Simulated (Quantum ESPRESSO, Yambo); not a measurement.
An input for Yambo 5.3.0 (SnSeS (1T monolayer (Janus))):

```
optics
bss
bse
em1s
dipoles
rim_cut
rim_w
RandQpts= 3000000
RandGvec= 100 RL
CUTGeo= "slab z"
RandGvecW= 9 RL
Chimod= "HARTREE"
BSKmod= "SEX"
BSEmod= "resonant"
BSSmod= "d"
BSENGexx= 30 Ry
BSENGBlk= 4 Ry
% BSEQptR
 1 | 1 |
%
% BSEBands
 22 | 27 |
%
% BEnRange
 0 | 6 | eV
%
% BDmRange
 0.1 | 0.1 | eV
%
BEnSteps= 121
% BLongDir
 1 | 0 | 0 |
%
% BndsRnXs
 1 | 58 |
%
NGsBlkXs= 4 Ry
% LongDrXs
 1 | 1 | 0 |
%
% KfnQP_E
 1.305 | 1.0 | 1.0 |
%
WRbsWF
```

```sh
OMP_NUM_THREADS=1 mpirun -n 4 yambo -F bse12.in -J bse12 -C bse12 > bse12.log
```

The stored states that it reads are on a 15×15×1 mesh. The cell holds 3 atoms: 1 Sn, 1 S and 1 Se. Its edges and angles: a = 3.789 Å, b = 3.789 Å, c = 15.000 Å, α = 90.0°, β = 90.0°, γ = 120.0°. Vacuum lies along c.

How long will it take on 4 MPI ranks of Arm Neoverse V1, shared host, and how much memory?

It took 22 min; on shared hardware allow 11 min to 44 min. Peak host memory was 4.3 GiB.

The kernel grows as the square of the matrix size, and full diagonalisation as its cube.

[Paths, hosts, dates, memory and timing lines, banners, echoed tables and standing remarks are left out of the program output.]

[Logs are printed without paths, hosts, clocks, repeated set-up lines and the standing remarks that a program may print on its own settings, such as how far it seeks lower states.]

[Runs of the session that timed out or met a known fault of the program may be left out.]

[Hosts, paths, dates, database ids (printed as entryN), source tags and the programs' standing remarks are cut or masked in the printed files.]

[This study's Quantum ESPRESSO runs used version 7.5.]
